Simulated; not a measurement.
# The stack of H-CC-H chair under F-CC-F chair, shifted by two thirds of the diagonal under a gate, part 2 of 3

How does the stack of H-CC-H chair under F-CC-F chair, shifted by two thirds of the diagonal take up charge from its gate?

Plane-wave DFT, PBE-D3(BJ), built-in PAW.

So far. Step 2 (Relaxing the slab): The lattice constant a goes from 2.508 to 2.566 Å.

### Step 3. Gated layer, added electrons 0

The slab is cut off from its images along the normal. A charged sheet stands for each gate, the layer takes the opposite charge, and a barrier ahead of the sheet keeps electrons from leaking to it. The uncharged case sets the zero; a dense mesh is needed because few carriers fill a small part of the zone.

The cell differs from the one that the last finished run ended in (c 40.427 → 46.826 Å).

File input.yaml:

```yaml
crystal:
  lattice:
    - [2.5661640922, 0.0, 0.0]
    - [-1.2830820461, 2.2223632941, 0.0]
    - [0.0, 0.0, 46.8262989753]
  atoms:
    - { symbol: H, position: [0.6666666667, 0.3333333333, 0.4089582226] }
    - { symbol: C, position: [0.6666666667, 0.3333333333, 0.432634038] }
    - { symbol: C, position: [0.3333333333, 0.6666666667, 0.4423561178] }
    - { symbol: H, position: [0.3333333333, 0.6666666667, 0.4660075459] }
    - { symbol: F, position: [0.3333333333, 0.6666666667, 0.5219028896] }
    - { symbol: C, position: [0.3333333333, 0.6666666667, 0.5512094409] }
    - { symbol: C, position: [0.0, 0.0, 0.5617435008] }
    - { symbol: F, position: [0.0, 0.0, 0.5910417774] }
  periodic: [true, true, false]
  symmetry: { detect: true }
kpoints:
  mp_grid: { grid: [48, 48, 1] }
  band_path:
    path: [[0, 0, 0], [0.5, 0, 0], [0.33333333, 0.33333333, 0], [0, 0, 0]]
    npoints: 16
hamiltonian:
  xc: pbe
  dispersion: d3bj
scf:
  occupations: { method: fermi_dirac, width: 0.05 }
  convergence: { dr2_threshold: 1.0e-10 }
output:
  forces: true
  eigenvalues: true
  dos: { projected: true, e_range: [-3, 3], de: 0.01 }
  write_potential: true
  write_density: true
  volumetric_format: npy
  elf: true
external_charges:
  - { charge: 0, barrier: 10, axis: 3, height: 32.176, sigma: 0.25 }
```

Run with:

```console
dft run input.yaml --threads 4 --pin off --max-ram 6144MiB --backend cpu --events-out ev --progress --plain --runs-dir out
```

Numbers of over 12 decimals in the logs are rounded to 6 here.

The program printed:

```text
[...]
Crystal: 8 atoms, lattice volume = 267.048 Å³
Basis set: ecut = 420 eV, 5335 PW (Γ), exchange–correlation on 36×36×640 points (8 copies of the dense FFT grid, shifted against one another)
Bands: 24, of which v1, the nominal top of the filled ones, is band 16 counted from 1 (15 counted from 0)
Symmetry: 6 space group operations
[...]
k-points: 217 of 2304 (time reversal used)
[...]
SCF iter   1: F=—  HF=-2650.979003 eV  |F-HF|=—  |Δ(HF+E_count)|=         —  Δρ=3.92e-3  dr2=1.25e-1  ethr=1.77e-3  ⟨swp⟩=12.5  Hψ=47015  notcnv=0  defer=203
[...]
SCF iter  11: F=-2650.920791 eV  HF=-2650.920791 eV  |F-HF|=2.34e-10  |Δ(HF+E_count)|=  3.87e-11  Δρ=9.31e-8  dr2=1.15e-11  ethr=1.00e-12  ⟨swp⟩=25.3  Hψ=52288  notcnv=0
SCF 1 converged in 11 iterations: F = -2650.920791 eV  dr2 = 1.15e-11
[...]
NSCF: frozen V_eff on 49 k-points
[...]
SCF converged after 11 iterations
Free energy (F): -2650.920791 eV
[...]
Internal energy: -2650.920645 eV  (E = F + TS)
E sigma→0 (E₀):  -2650.920718 eV
Entropy (-TS):   -0.000146 eV (-0.018 meV/atom)
Fermi energy:    -4.653405 eV
[...]
--- Forces (eV/Å), atoms and charges each counted from 1 ---
  atom   1  H      0.00000000    -0.00000000     0.00028963
  atom   2  C      0.00000000     0.00000000     0.00040707
  atom   3  C     -0.00000000    -0.00000000    -0.00048773
  atom   4  H      0.00000000     0.00000000     0.00005237
  atom   5  F     -0.00000000    -0.00000000     0.00064632
  atom   6  C      0.00000000     0.00000000    -0.00122379
  atom   7  C      0.00000000    -0.00000000     0.00026221
  atom   8  F      0.00000000     0.00000000     0.00007060
  external charge   1     0.00000000     0.00000000     0.00000411
  max |Σ_I F_I| component, the external charges' with the atoms': 2.08e-5 eV/Å
--- Band table (eV; the first three rows and the last of 217) ---
  k-point 0: bands = [... 12 lower, -7.6818, -7.4739, -4.8374, -4.8374, -4.4982, -0.9120, -0.1299, -0.1299, ... 4 higher]
  k-point 1: bands = [... 12 lower, -7.6936, -7.4697, -4.8885, -4.8581, -4.4717, -0.9000, -0.1263, -0.0988, ... 4 higher]
  k-point 2: bands = [... 12 lower, -7.7280, -7.4573, -5.0387, -4.9191, -4.3952, -0.8638, -0.1155, -0.0066, ... 4 higher]
  k-point 216: bands = [... 12 lower, -11.4202, -10.7980, -8.7841, -8.7755, 1.2083, 1.2456, 3.2975, 3.3089, ... 4 higher]
```

Elapsed: 56 s, on 4 threads of Arm Neoverse V2, shared host; peak memory 1.4 GiB.

Reading the cycles: dr2 is the Hartree energy of the density residual (eV), the measure of convergence; HF is the Harris–Foulkes estimate of the energy, which meets the free energy F at convergence.

Numbers from this step:

```yaml
energy_at_zero_smearing: -2650.9207 eV
gap_along_the_path: 0.3391 eV
smallest_direct_gap_along_the_path: 0.3391 eV
gap_the_smaller_of_path_and_mesh: 0.3391 eV
potential_beyond_the_upper_barrier_and_gate_less_the_barrier_from_the_fermi_level: 4.634 eV
```

Running mean over a fixed 2.8 Å (it still follows the layers) of the planar mean; beyond a gate it holds the 10 eV model barrier. Electron's electrostatic potential energy less the Fermi level against z:

```tsv
z (Å)	electron's electrostatic potential energy less the Fermi level (eV)
4	4.67
5	4.67
6	4.67
7	4.67
8	4.67
9	4.67
10	4.67
11	4.67
12	4.67
13	4.67
14	4.67
15	4.67
16	4.67
17	4.61
18	3.60
19	-0.691
20	-6.25
21	-6.23
22	-0.516
23	1.81
24	-1.15
25	-9.61
26	-11.7
27	-10.5
28	-1.76
29	2.34
30	4.59
31	5.50
32	9.00
33	12.6
34	14.6
35	14.6
36	14.6
37	14.6
38	14.6
39	14.6
40	14.6
41	14.6
42	14.6
43	14.6
```

The density of states has structure finer than the step of the table below, so its rows give means over 0.2 eV, whole bins alone (the curve runs from -3 to 2.14 eV). Peaks (eV: height): -2.68: 3.86, -2.52: 3.95.

Density of states against energy, zero at the Fermi level of the run, which the smearing sets inside the gap; means over each step:

```tsv
energy (eV)	density of states (states/eV a cell)
-2.8	2.22
-2.6	2.84
-2.4	1.86
-2.2	0.872
-2.0	0.460
-1.8	0.380
-1.6	0.340
-1.4	0.312
-1.2	0.290
-1.0	0.272
-0.8	0.255
-0.6	0.240
-0.4	0.227
-0.2	0.122
0.0	0
0.2	0.0852
0.4	0.145
0.6	0.169
0.8	0.197
1.0	0.228
1.2	0.263
1.4	0.305
1.6	0.357
1.8	0.421
2.0	0.506
```

Projected DOS per atom over height of the atomic layer and energy from the Fermi level. Layers: H C C H F C C F from below.

Values in states/eV, 22 rows by 8 columns, each cell a mean:
```
0.00 0.00 0.00 0.00 0.08 0.17 0.17 0.08
0.00 0.00 0.00 0.00 0.07 0.13 0.13 0.07
0.00 0.00 0.00 0.00 0.06 0.11 0.11 0.06
0.00 0.00 0.00 0.00 0.05 0.09 0.09 0.05
0.00 0.00 0.00 0.00 0.04 0.07 0.08 0.04
0.00 0.00 0.00 0.00 0.04 0.06 0.06 0.04
0.00 0.00 0.00 0.00 0.03 0.05 0.05 0.03
0.00 0.00 0.00 0.00 0.02 0.04 0.04 0.02
0.00 0.00 0.00 0.00 0.01 0.02 0.02 0.01
0.00 0.01 0.01 0.00 0.00 0.00 0.00 0.00
0.00 0.11 0.11 0.00 0.00 0.00 0.00 0.00
0.00 0.12 0.12 0.00 0.00 0.00 0.00 0.00
0.00 0.13 0.13 0.00 0.00 0.00 0.00 0.00
0.00 0.14 0.14 0.00 0.00 0.00 0.00 0.00
0.00 0.15 0.15 0.00 0.00 0.00 0.00 0.00
0.00 0.16 0.16 0.00 0.00 0.00 0.00 0.00
0.00 0.18 0.18 0.00 0.00 0.00 0.00 0.00
0.01 0.21 0.21 0.01 0.00 0.00 0.00 0.00
0.08 0.33 0.33 0.08 0.00 0.00 0.00 0.00
0.39 0.65 0.65 0.38 0.00 0.00 0.00 0.00
0.54 0.81 0.81 0.53 0.00 0.00 0.00 0.00
0.26 0.64 0.64 0.25 0.00 0.00 0.00 0.00
```
Columns: height of the atomic layer (Å) from 19.1 to 27.7 (not evenly spaced); rows upwards: energy from the Fermi level (eV) from -2.98 to 2.12.

Electronic bands along the path, in eV, zero at the Fermi level of the run, which the smearing sets inside the gap:

```tsv
point	band 13	band 14	band 15	band 16	band 17	band 18	band 19	band 20
Γ	-3.03	-2.82	-0.18	-0.18	0.16	3.74	4.52	4.52
halfway	-4.82	-3.96	-2.46	-2.01	1.79	4.91	5.35	6.17
M	-5.77	-4.50	-3.28	-3.24	2.51	5.82	5.89	7.59
halfway	-5.80	-5.28	-4.68	-3.40	4.39	6.07	6.78	7.91
K	-6.77	-6.14	-4.13	-4.12	5.86	5.90	7.95	7.96
halfway	-5.10	-4.60	-3.54	-2.31	2.59	5.84	5.94	6.59
Γ	-3.03	-2.82	-0.18	-0.18	0.16	3.74	4.52	4.52
```

ELF in the ca plane at fractional y = 0.667, with atoms of C and H and F within 0.2 Å of it. It is the smooth field of the valence electrons, not physical close to the nuclei.

Values in units of 1e-1, 5 rows by 16 columns, each cell a mean:
```
0.0 0.0 0.0 0.0 0.0 0.1 2.3 6.7 5.1 3.3 0.4 0.1 0.8 1.0 5.7 4.1
0.0 0.0 0.0 0.0 0.0 0.0 1.2 4.0 5.6 5.3 4.3 0.5 4.7 3.2 7.1 3.0
0.0 0.0 0.0 0.0 0.0 0.0 0.1 0.6 4.8 6.1 9.6 1.8 7.3 5.9 5.1 1.1
0.0 0.0 0.0 0.0 0.0 0.0 0.1 0.3 4.1 5.5 9.8 2.0 7.0 6.0 3.9 1.0
0.0 0.0 0.0 0.0 0.0 0.0 0.6 2.3 5.7 6.2 6.7 0.9 6.5 4.4 7.4 2.3
```
Columns run along c (16.0 Å, from fractional 0.25 to 0.59 of the cell), rows up along a (2.6 Å). Atoms in or near the plane, at fractional coordinates: C at (0.44, 0.33), H at (0.47, 0.33), F at (0.52, 0.33), C at (0.55, 0.33).

Electrostatic potential energy in the ca plane at fractional y = 0.667, with atoms of C and H and F within 0.2 Å of it. With pseudopotentials it is smooth inside the atoms' cores, unlike the true potential.

Ten even steps from '0' (-54 eV) to '9' (0 eV), each cell a mean:
```
99999999999998789999999999998876788899999999
99999999999998789999999999998877788899999999
99999999999999878999999999888777889999999999
99999999999999733788999984355226899999999999
99999999999998400434899961022004899999999999
99999999999998400333899951022004899999999999
99999999999999733788999984355226899999999999
99999999999999878999999998888767889999999999
```
Columns run along c (16.0 Å, from fractional 0.32 to 0.66 of the cell; values clipped at the 3rd and 97th percentile), rows up along a (2.6 Å). Atoms in or near the plane, at fractional coordinates: C at (0.44, 0.33), H at (0.47, 0.33), F at (0.52, 0.33), C at (0.55, 0.33).

Valence density in the ca plane at fractional y = 0.667, with atoms of C and H and F within 0.2 Å of it. It is the smooth field of the valence electrons, not physical close to the nuclei.

Ten steps, logarithmic in the rise over the least value, from '0' (0.00 × 1e0 e/Å³) to '9' (9.57 × 1e0 e/Å³), each cell a mean:
```
00000000001223443210000011112344334431000000
00000000001223443210000011212344334431000000
00000000000123454321000024433454323320000000
00000000000113565543100147865564312110000000
00000000000013566665210269976665211100000000
00000000000013566665210269976665211100000000
00000000000113565543100147865564322210000000
00000000000123454321100124433454323320000000
```
Columns run along c (16.0 Å, from fractional 0.32 to 0.66 of the cell), rows up along a (2.6 Å). Atoms in or near the plane, at fractional coordinates: C at (0.44, 0.33), H at (0.47, 0.33), F at (0.52, 0.33), C at (0.55, 0.33).

The gap, the smaller of path and mesh, is 0.339 eV.

### Step 4. Gated layer, added electrons 3×10¹³ per cm²

Edit input.yaml of step 3 so:

```diff
@@ -16,2 +16,3 @@
   symmetry: { detect: true }
+total_charge: -0.017109
 kpoints:
@@ -30,3 +31,2 @@
   eigenvalues: true
-  dos: { projected: true, e_range: [-3, 3], de: 0.01 }
   write_potential: true
@@ -34,4 +34,4 @@
   volumetric_format: npy
-  elf: true
 external_charges:
   - { charge: 0, barrier: 10, axis: 3, height: 32.176, sigma: 0.25 }
+  - { charge: 0.017109, axis: 3, height: 33.676, sigma: 0.5 }
```

The program printed:

```text
[...]
Crystal: 8 atoms, lattice volume = 267.048 Å³
Basis set: ecut = 420 eV, 5335 PW (Γ), exchange–correlation on 36×36×640 points (8 copies of the dense FFT grid, shifted against one another)
Bands: 25, of which v1, the nominal top of the filled ones, is band 16 counted from 1 (15 counted from 0)
Symmetry: 6 space group operations
[...]
k-points: 217 of 2304 (time reversal used)
[...]
SCF iter   1: F=—  HF=-2653.408954 eV  |F-HF|=—  |Δ(HF+E_count)|=         —  Δρ=6.20e-2  dr2=7.51e0  ethr=3.10e-3  ⟨swp⟩=11.7  Hψ=45002  notcnv=0  defer=83
[...]
SCF iter  17: F=-2650.971572 eV  HF=-2650.971572 eV  |F-HF|=5.91e-11  |Δ(HF+E_count)|=   3.05e-9  Δρ=1.24e-7  dr2=2.69e-11  ethr=1.00e-12  ⟨swp⟩=25.2  Hψ=59871  notcnv=0
SCF 1 converged in 17 iterations: F = -2650.971572 eV  dr2 = 2.69e-11
[...]
SCF converged after 17 iterations
Free energy (F): -2650.971572 eV
[...]
Internal energy: -2650.970575 eV  (E = F + TS)
E sigma→0 (E₀):  -2650.971074 eV
Entropy (-TS):   -0.000997 eV (-0.125 meV/atom)
Fermi energy:    -2.881134 eV
[...]
--- Forces (eV/Å), atoms and charges each counted from 1 ---
  atom   1  H      0.00000000    -0.00000000     0.00016158
  atom   2  C      0.00000000     0.00000000     0.00246210
  atom   3  C      0.00000000    -0.00000000    -0.00348906
  atom   4  H     -0.00000000     0.00000000     0.00042728
  atom   5  F     -0.00000000    -0.00000000    -0.02270369
  atom   6  C      0.00000000     0.00000000     0.09424914
  atom   7  C      0.00000000    -0.00000000    -0.27036467
  atom   8  F      0.00000000     0.00000000     0.20389954
  external charge   1     0.00000000     0.00000000     0.00002603
  external charge   2     0.00000000     0.00000000    -0.00464281
  max |Σ_I F_I| component, the external charges' with the atoms': 2.55e-5 eV/Å
--- Band table (eV; the first three rows and the last of 217) ---
  k-point 0: bands = [... 12 lower, -6.1727, -5.8792, -3.2403, -3.2403, -3.0118, 0.4746, 0.6959, 1.3956, ... 5 higher]
  k-point 1: bands = [... 12 lower, -6.1846, -5.8750, -3.2915, -3.2611, -2.9854, 0.4872, 0.7083, 1.4018, ... 5 higher]
  k-point 2: bands = [... 12 lower, -6.2193, -5.8625, -3.4417, -3.3221, -2.9094, 0.5246, 0.7452, 1.4204, ... 5 higher]
  k-point 216: bands = [... 12 lower, -9.8831, -9.3138, -7.1885, -7.1786, 2.7074, 2.7470, 4.8048, 4.9042, ... 5 higher]
```

Run time: 69 s. Hardware: 4 threads; peak memory 1.4 GiB.

This step gave:

| Quantity | Value |
| --- | --- |
| energy at zero smearing | -2650.9711 eV |
| potential beyond the upper barrier and gate, less the barrier, from the Fermi level | 1.264 eV |

Electronic bands along the path, in eV, zero at the Fermi level:

```tsv
point	band 13	band 14	band 15	band 16	band 17	band 18	band 19	band 20
Γ	-3.29	-3.00	-0.36	-0.36	-0.13	3.36	3.58	4.28
halfway	-5.00	-4.23	-2.64	-2.18	1.52	4.55	5.16	5.29
M	-5.95	-4.78	-3.45	-3.42	2.27	5.55	5.61	7.41
halfway	-5.98	-5.56	-4.86	-3.58	4.13	5.80	6.52	7.73
K	-7.00	-6.43	-4.31	-4.30	5.59	5.63	7.69	7.79
halfway	-5.28	-4.87	-3.72	-2.48	2.32	5.49	5.67	5.95
Γ	-3.29	-3.00	-0.36	-0.36	-0.13	3.36	3.58	4.28
```

Force by atom:

```tsv
atom	x (eV/Å)	y (eV/Å)	z (eV/Å)	size
H1	0.000	0.000	0.000	0.000
C2	0.000	0.000	0.002	0.002
C3	0.000	0.000	-0.003	0.003
H4	0.000	0.000	0.000	0.000
F5	0.000	0.000	-0.023	0.023
C6	0.000	0.000	0.094	0.094
C7	0.000	0.000	-0.270	0.270
F8	0.000	0.000	0.204	0.204
```

Against the uncharged case this takes +3.37 V.

### Step 5. Gated layer, added electrons -3×10¹³ per cm²

Edit input.yaml of step 4 so:

```diff
@@ -16,3 +16,3 @@
   symmetry: { detect: true }
-total_charge: -0.017109
+total_charge: 0.017109
 kpoints:
@@ -36,2 +36,2 @@
   - { charge: 0, barrier: 10, axis: 3, height: 32.176, sigma: 0.25 }
-  - { charge: 0.017109, axis: 3, height: 33.676, sigma: 0.5 }
+  - { charge: -0.017109, axis: 3, height: 33.676, sigma: 0.5 }
```

The program printed:

```text
[...]
Crystal: 8 atoms, lattice volume = 267.048 Å³
Basis set: ecut = 420 eV, 5335 PW (Γ), exchange–correlation on 36×36×640 points (8 copies of the dense FFT grid, shifted against one another)
Bands: 24, of which v1, the nominal top of the filled ones, is band 16 counted from 1 (15 counted from 0)
Symmetry: 6 space group operations
[...]
k-points: 217 of 2304 (time reversal used)
[...]
--- Band table (eV; the first three rows and the last of 217) ---
  k-point 0: bands = [... 12 lower, -8.6888, -8.6888, -7.0529, -7.0529, -5.5167, -3.0474, -1.9964, -1.4216, ... 4 higher]
  k-point 1: bands = [... 12 lower, -8.7219, -8.7006, -7.1040, -7.0736, -5.4901, -3.0354, -1.9832, -1.4089, ... 4 higher]
  k-point 2: bands = [... 12 lower, -8.8174, -8.7348, -7.2540, -7.1345, -5.4137, -2.9995, -1.9437, -1.3712, ... 4 higher]
  k-point 216: bands = [... 12 lower, -12.2967, -11.7945, -10.9746, -10.9244, 0.1137, 0.3072, 1.1739, 2.2806, ... 4 higher]
[key lines of the parts left out:]
SCF converged after 17 iterations
Free energy (F): -2650.802351 eV
Fermi energy:    -7.120173 eV
```

Run time: 71 s. Hardware: 4 threads; peak memory 1.3 GiB.

Against the uncharged case this takes -4.65 V.

### Step 6. Gated layer, added electrons 8×10¹³ per cm²

Edit input.yaml of step 5 so:

```diff
@@ -16,3 +16,3 @@
   symmetry: { detect: true }
-total_charge: 0.017109
+total_charge: -0.045624
 kpoints:
@@ -36,2 +36,2 @@
   - { charge: 0, barrier: 10, axis: 3, height: 32.176, sigma: 0.25 }
-  - { charge: -0.017109, axis: 3, height: 33.676, sigma: 0.5 }
+  - { charge: 0.045624, axis: 3, height: 33.676, sigma: 0.5 }
```

The program printed:

```text
[...]
Crystal: 8 atoms, lattice volume = 267.048 Å³
Basis set: ecut = 420 eV, 5335 PW (Γ), exchange–correlation on 36×36×640 points (8 copies of the dense FFT grid, shifted against one another)
Bands: 25, of which v1, the nominal top of the filled ones, is band 16 counted from 1 (15 counted from 0)
Symmetry: 6 space group operations
[...]
k-points: 217 of 2304 (time reversal used)
[...]
--- Band table (eV; the first three rows and the last of 217) ---
  k-point 0: bands = [... 12 lower, -3.7788, -3.3913, -0.7511, -0.7511, -0.7073, 0.6775, 3.1721, 3.8100, ... 5 higher]
  k-point 1: bands = [... 12 lower, -3.7909, -3.3871, -0.8022, -0.7718, -0.6820, 0.6918, 3.1842, 3.8152, ... 5 higher]
  k-point 2: bands = [... 12 lower, -3.8260, -3.3746, -0.9524, -0.8328, -0.6091, 0.7344, 3.2203, 3.8302, ... 5 higher]
  k-point 216: bands = [... 12 lower, -7.4403, -6.9487, -4.6997, -4.6892, 5.0265, 5.1779, 7.1903, 7.3928, ... 5 higher]
[key lines of the parts left out:]
SCF converged after 15 iterations
Free energy (F): -2650.942129 eV
Fermi energy:    -0.387643 eV
```

The job ended after 72 s (4 threads; peak memory 1.4 GiB).

Against the uncharged case this takes +8.35 V.

### Step 7. Gated layer, added electrons -8×10¹³ per cm²

Edit input.yaml of step 6 so:

```diff
@@ -16,3 +16,3 @@
   symmetry: { detect: true }
-total_charge: -0.045624
+total_charge: 0.045624
 kpoints:
@@ -36,2 +36,2 @@
   - { charge: 0, barrier: 10, axis: 3, height: 32.176, sigma: 0.25 }
-  - { charge: 0.045624, axis: 3, height: 33.676, sigma: 0.5 }
+  - { charge: -0.045624, axis: 3, height: 33.676, sigma: 0.5 }
```

The program printed:

```text
[...]
Crystal: 8 atoms, lattice volume = 267.048 Å³
Basis set: ecut = 420 eV, 5335 PW (Γ), exchange–correlation on 36×36×640 points (8 copies of the dense FFT grid, shifted against one another)
Bands: 24, of which v1, the nominal top of the filled ones, is band 16 counted from 1 (15 counted from 0)
Symmetry: 6 space group operations
[...]
k-points: 217 of 2304 (time reversal used)
[...]
k-point 0: bands = [... 12 lower, -10.6275, -10.6275, -10.4400, -10.4400, -7.4955, -6.3506, -5.3344, -4.7126, ... 4 higher]
  k-point 1: bands = [... 12 lower, -10.6600, -10.6390, -10.4911, -10.4607, -7.4694, -6.3386, -5.3213, -4.6994, ... 4 higher]
  k-point 2: bands = [... 12 lower, -10.7541, -10.6726, -10.6410, -10.5217, -7.3943, -6.3027, -5.2818, -4.6597, ... 4 higher]
  k-point 216: bands = [... 12 lower, -14.3440, -14.2338, -14.0313, -13.6773, -2.1305, -1.9645, -1.5405, -0.0889, ... 4 higher]
[key lines of the parts left out:]
SCF converged after 20 iterations
Free energy (F): -2650.441593 eV
Fermi energy:    -10.603763 eV
```

The job ended after 76 s (4 threads; peak memory 1.3 GiB; 5 min of CPU time).

Against the uncharged case this takes -11.48 V.

(Continued in part 3 of 3.)

[Logs are printed without paths, hosts, clocks, repeated set-up lines and the standing remarks that a program may print on its own settings, such as how far it seeks lower states.]

[Hosts, paths, dates, database ids (printed as entryN), source tags and the programs' standing remarks are cut or masked in the printed files.]

[Maps of the electrostatic potential energy from the program leave out the sawtooth potential of an applied field or a dipole correction, so their vacuum need not be flat; planar profiles and work functions include it.]
